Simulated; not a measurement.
# Simulated STM of Ir(111)-c(4x2)-O, fcc site, part 3 of 3

What would an STM show on Ir(111)-c(4x2)-O, fcc site at several biases?

Plane-wave DFT, PBE-D3(BJ), built-in PAW (the session's first sound run).

So far, work function, upper face (eV): step 2 (relaxation) 5.74; step 3 (band densities for the images) 5.75.

### 4. The same run with other settings

Level of this step: plane-wave DFT, PBE-D3(BJ), built-in PAW; Tersoff-Hamann images.

A run with a changed input: it repeats the earlier run that gave the images with kpoints.mp_grid.grid from [12, 14, 1] to [3, 3, 1]; its output block differs too.

Contents of input.yaml:

```yaml
crystal:
  lattice:
    - [5.4305800795, 0.0, 0.0]
    - [0.0, 4.7030203061, 0.0]
    - [0.0, 0.0, 25.0648275546]
  atoms:
    - { symbol: Ir, position: [0.0, 0.0, 0.3391206256] }
    - { symbol: Ir, position: [0.25, 0.5, 0.3391206256] }
    - { symbol: Ir, position: [0.5, 0.0, 0.3391206256] }
    - { symbol: Ir, position: [0.75, 0.5, 0.3391206256] }
    - { symbol: Ir, position: [0.0, 0.66666667, 0.4275722628] }
    - { symbol: Ir, position: [0.25, 0.16666667, 0.4275722628] }
    - { symbol: Ir, position: [0.5, 0.66666667, 0.4275722628] }
    - { symbol: Ir, position: [0.75, 0.16666667, 0.4275722628] }
    - { symbol: Ir, position: [4.88264e-05, 0.333286372, 0.5144292258] }
    - { symbol: Ir, position: [0.25, 0.8297299751, 0.515313593] }
    - { symbol: Ir, position: [0.4999511736, 0.333286372, 0.5144292258] }
    - { symbol: Ir, position: [0.75, 0.8366708356, 0.515756991] }
    - { symbol: Ir, position: [-0.0053944879, -0.0033238728, 0.6045593724] }
    - { symbol: Ir, position: [0.25, 0.4949221465, 0.6040469216] }
    - { symbol: Ir, position: [0.5053944879, -0.0033238728, 0.6045593724] }
    - { symbol: Ir, position: [0.75, 0.5095292203, 0.601897553] }
    - { symbol: O, position: [0.25, 0.1615964076, 0.656717567] }
kpoints:
  mp_grid: { grid: [3, 3, 1] }
hamiltonian:
  xc: pbe
  dispersion: d3bj
scf:
  occupations: { method: fermi_dirac, width: 0.05 }
  convergence: { dr2_threshold: 1.0e-09 }
  n_extra_bands: 33
efield:
  axis: 3
  dipole_correction: true
  ramp_position: 0.97
  ramp_width: 0.06
output:
  band_densities: [{ e_range: [-0.7, 0] }, { e_range: [0, 0.7] }]
  write_potential: true
  write_density: true
  volumetric_format: npy
```

Run with:

```console
dft run input.yaml --threads 4 --pin off --max-ram 6144MiB --backend cpu --events-out ev --progress --plain --runs-dir out
```

Numbers of over 12 decimals in the logs are rounded to 6 here.

The program printed:

```text
[...]
Crystal: 17 atoms, lattice volume = 640.159 Å³
Basis set: ecut = 420 eV, 12447 PW (Γ)
Bands: 172, of which v1, the nominal top of the filled ones, is band 139 counted from 1 (138 counted from 0)
Symmetry: 2 space group operations
[...]
k-points: 4 of 9 (time reversal used)
[...]
SCF iter   1: F=—  HF=-191533.045546 eV  |F-HF|=—  |Δ(HF+E_count)|=         —  Δρ=6.34e-3  dr2=3.38e-1  ethr=1.77e-3  p=-0.055 e·Å  D=-1.56e-2 V/Å  ΔV_dip=0.39 eV  dr2_dipole=4.43e-3  V_vac-E_F(+/−)=5.60/5.21 eV  ⟨swp⟩=8.2  Hψ=2958  notcnv=0  defer=33
[...]
SCF iter  11: F=-191533.038414 eV  HF=-191533.038414 eV  |F-HF|=8.73e-10  |Δ(HF+E_count)|=   4.80e-9  Δρ=2.50e-7  dr2=5.74e-10  ethr=1.00e-12  p=-0.033 e·Å  D=-9.36e-3 V/Å  ΔV_dip=0.23 eV  dr2_dipole=3.34e-11  V_vac-E_F(+/−)=5.69/5.45 eV  ⟨swp⟩=17.2  Hψ=2532  notcnv=0
SCF 1 converged in 11 iterations: F = -191533.038414 eV  dr2 = 5.74e-10
[...]
WARN: The output density's exchange-correlation potential varies sharply where the density is thin. Do not read a vacuum level from v_tot or v_xc, or from such a field of the output density. On a cell that repeats whose density bears no net charge and no dipole along the vacuum's axis use v_es (v_loc + v_h of the components); under efield.dipole_correction with no amplitude use v_es + v_field, which holds any externa [...]
SCF converged after 11 iterations
Free energy (F): -191533.038414 eV
[...]
Internal energy: -191532.881366 eV  (E = F + TS)
E sigma→0 (E₀):  -191532.959890 eV
Entropy (-TS):   -0.157048 eV (-9.238 meV/atom)
Fermi energy:    5.658316 eV
Dipole field:    D = -0.009357 V/Å  (p = -0.033104 e·Å, saw-weighted, corrected)
Work function:   Φ+ = 5.6859 eV   Φ− = 5.4513 eV
[...]
--- Band table (eV) ---
  k-point 0: bands = [... 135 lower, 5.4893, 5.6703, 5.7354, 5.8332, 5.9071, 6.1206, 6.3506, 6.4002, ... 29 higher]
  k-point 1: bands = [... 135 lower, 5.6381, 5.7378, 5.7631, 5.8214, 5.9188, 5.9738, 5.9858, 6.0862, ... 29 higher]
  k-point 2: bands = [... 135 lower, 5.1648, 5.2620, 5.3788, 5.4507, 5.6323, 5.7145, 5.7577, 5.8942, ... 29 higher]
  k-point 3: bands = [... 135 lower, 5.0958, 5.1267, 5.2989, 5.3885, 5.4984, 5.6537, 5.7454, 5.8807, ... 29 higher]
--- Band densities, each state counted as filled ---
  window                                       electrons  max residual (eV)  cut levels
  e_range: [-0.7, 0]                           12.666667             2.9e-6           0
  e_range: [0, 0.7]                            14.666667             3.7e-4           0
```

It took 11 s on 4 threads of Intel Xeon 6975P-C (Granite Rapids), shared host; peak memory 2.1 GiB.

```tsv
quantity	this run	earlier run	difference
work function, upper face (eV)	5.686	5.747	-0.061
work function, lower face (eV)	5.451	5.478	-0.027
dipole along the normal (e·Å)	-0.03310	-0.03794	0.0048
decay constant at -0.7 V (Å⁻¹)	1.370	1.362	0.0079
corrugation at -0.7 V, setpoint from 3 Å (Å)	0.2690	0.2172	0.052
decay constant at +0.7 V (Å⁻¹)	1.274	1.300	-0.026
corrugation at +0.7 V, setpoint from 3 Å (Å)	0.3301	0.2664	0.064
```

What moves beyond 0.01 in its unit (for the dipole 0.5 % and 5e-5 e·Å, for corrugations under 0.1 Å a tenth of their size): dipole along the normal (+0.00484 e·Å), corrugation at +0.7 V, setpoint from 3 Å (+0.0636 Å), work function, upper face (-0.0609 eV), corrugation at -0.7 V, setpoint from 3 Å (+0.0518 Å) and work function, lower face (-0.0266 eV), among others.

The change shows in the results, which are not taken further.

### 5. A changed input

This step: plane-wave DFT, PBE-D3(BJ), built-in PAW; Tersoff-Hamann images, but for the change named below.

Another changed input: it repeats the earlier run that gave the images with magnetization to spin_polarized: true, scf.occupations.width from 0.05 removed, scf.occupations.method from fermi_dirac to tetrahedron and hamiltonian.xc from pbe to r2scan; its output block differs too.

Contents of input.yaml:

```yaml
crystal:
  lattice:
    - [5.4305800795, 0.0, 0.0]
    - [0.0, 4.7030203061, 0.0]
    - [0.0, 0.0, 25.0648275546]
  atoms:
    - { symbol: Ir, position: [0.0, 0.0, 0.3391206256], spin: -1.0 }
    - { symbol: Ir, position: [0.25, 0.5, 0.3391206256], spin: 0.5 }
    - { symbol: Ir, position: [0.5, 0.0, 0.3391206256], spin: 4.0 }
    - { symbol: Ir, position: [0.75, 0.5, 0.3391206256], spin: -4.0 }
    - { symbol: Ir, position: [0.0, 0.66666667, 0.4275722628], spin: -0.5 }
    - { symbol: Ir, position: [0.25, 0.16666667, 0.4275722628], spin: -2.0 }
    - { symbol: Ir, position: [0.5, 0.66666667, 0.4275722628], spin: 1.0 }
    - { symbol: Ir, position: [0.75, 0.16666667, 0.4275722628], spin: -1.0 }
    - { symbol: Ir, position: [4.88264e-05, 0.333286372, 0.5144292258], spin: -4.0 }
    - { symbol: Ir, position: [0.25, 0.8297299751, 0.515313593], spin: -4.0 }
    - { symbol: Ir, position: [0.4999511736, 0.333286372, 0.5144292258], spin: -4.0 }
    - { symbol: Ir, position: [0.75, 0.8366708356, 0.515756991], spin: -0.5 }
    - { symbol: Ir, position: [-0.0053944879, -0.0033238728, 0.6045593724], spin: 4.0 }
    - { symbol: Ir, position: [0.25, 0.4949221465, 0.6040469216], spin: 1.0 }
    - { symbol: Ir, position: [0.5053944879, -0.0033238728, 0.6045593724], spin: 0.5 }
    - { symbol: Ir, position: [0.75, 0.5095292203, 0.601897553], spin: -2.0 }
    - { symbol: O, position: [0.25, 0.1615964076, 0.656717567], spin: -4.0 }
kpoints:
  mp_grid: { grid: [12, 14, 1] }
hamiltonian:
  xc: r2scan
  dispersion: d3bj
scf:
  occupations: { method: tetrahedron }
  convergence: { dr2_threshold: 1.0e-09 }
  n_extra_bands: 33
efield:
  axis: 3
  dipole_correction: true
  ramp_position: 0.97
  ramp_width: 0.06
output:
  band_densities: [{ e_range: [-0.7, 0] }, { e_range: [0, 0.7] }]
  write_potential: true
  write_density: true
  volumetric_format: npy
magnetization:
  spin_polarized: true
```

The program printed:

```text
Warning: the band count 172 (scf.n_extra_bands) hosts the net moment |M| = 16.0000 μB (N_el = 278) but caps the reachable moment at 2·n_bands − N_el = 66.0000 μB, below the 190 bands that the automatic rule leaves for it — a moment growing past the seed, or the majority channel's smearing tail, pins there with fewer empty majority states than that count leaves; raise or omit scf.n_extra_bands unless the cap is intended
Warning: the engine holds no damping parameters fitted to this dispersion correction and functional, so the run takes those fitted to r2scan beside the three-body term, which d3bj leaves out (hamiltonian.dispersion, under Limitations)
scf.n_extra_bands = 33 over 139 filled bands (N_el = 278.0): the run solves 172 bands
Engine: dft, x86_64-unknown-linux-gnu
Pseudopotentials: kind: paw
Pseudopotential: Ir, paw, valence charge 17, recommended cutoff 500 eV (meta_gga), Ir.paw
Pseudopotential: O, paw, valence charge 6, recommended cutoff 500 eV (meta_gga), O.paw
Functional definition: r2SCAN
  parameter k0 = 0.174
  parameter k1 = 0.065
  parameter a1 = 4.9479
  exchange = r2scan_x(k0 = k0, k1 = k1, a1 = a1)
  correlation = r2scan_c
name one with --spill-dir DIR, on a local disk that has 5.12 GiB free on top of a fifth of its size, which is kept free (a 1 TiB disk: 209.92 GiB free)
with nothing else changed it takes a maximum of at least 8.14 GiB, with nothing to spare, and 8.95 GiB leaves up to a tenth: --max-ram 8.95GiB where that set the maximum, else more of the term that did, and with no share typed, where 8.95 GiB is over 0.88 of the host's memory or its container's limit, a share of 0.88 or more that holds the maximum too (--max-ram-frac F), where one does; The budget is ten elevenths of [...]
```

It took 1.1 s on 4 threads; peak memory 0.36 GiB.

The input was rejected at the start.

### 6. Summary of results

```json
{
 "work function": "5.75 eV",
 "filled states, sample bias -0.2 V, setpoint the mean density at 3 Å": "corrugation 0.32 Å, highest over Ir",
 "filled states, sample bias -0.2 V, setpoint the mean density at 4.5 Å": "corrugation 0.27 Å, highest over Ir",
 "filled states, sample bias -0.7 V, setpoint the mean density at 3 Å": "corrugation 0.22 Å, highest over Ir",
 "filled states, sample bias -0.7 V, setpoint the mean density at 4.5 Å": "corrugation 0.19 Å, highest over Ir",
 "filled states, sample bias -1.5 V, setpoint the mean density at 3 Å": "corrugation 0.17 Å, highest over O",
 "filled states, sample bias -1.5 V, setpoint the mean density at 4.5 Å": "corrugation 0.12 Å, highest over Ir",
 "empty states, sample bias +0.2 V, setpoint the mean density at 3 Å": "corrugation 0.34 Å, highest over O",
 "empty states, sample bias +0.2 V, setpoint the mean density at 4.5 Å": "corrugation 0.21 Å, highest over Ir",
 "empty states, sample bias +0.7 V, setpoint the mean density at 3 Å": "corrugation 0.27 Å, highest over Ir",
 "empty states, sample bias +0.7 V, setpoint the mean density at 4.5 Å": "corrugation 0.18 Å, highest over Ir",
 "empty states, sample bias +1.5 V, setpoint the mean density at 3 Å": "corrugation 0.35 Å, highest over O",
 "empty states, sample bias +1.5 V, setpoint the mean density at 4.5 Å": "corrugation 0.16 Å, highest over O"
}
```

The bright spots lie over Ir or, by bias and height, over O in the filled states and over O or, by bias and height, over Ir in the empty states, with corrugations from 0.12 to 0.35 Å. Between 3 and 5 Å the density falls as exp(−2κz) with κ from 1.22 to 1.41 Å⁻¹, so the current drops by a factor of 11 to 17 per ångström. The Tersoff-Hamann model takes an s-wave tip and leaves out forces between tip and sample. The in-plane cell was held at the value typed in, not relaxed. Spin-orbit coupling is left out, which matters for the bands of elements this heavy.

[Logs are printed without paths, hosts, clocks, repeated set-up lines and the standing remarks that a program may print on its own settings, such as how far it seeks lower states.]

[Hosts, paths, dates, database ids (printed as entryN), source tags and the programs' standing remarks are cut or masked in the printed files.]
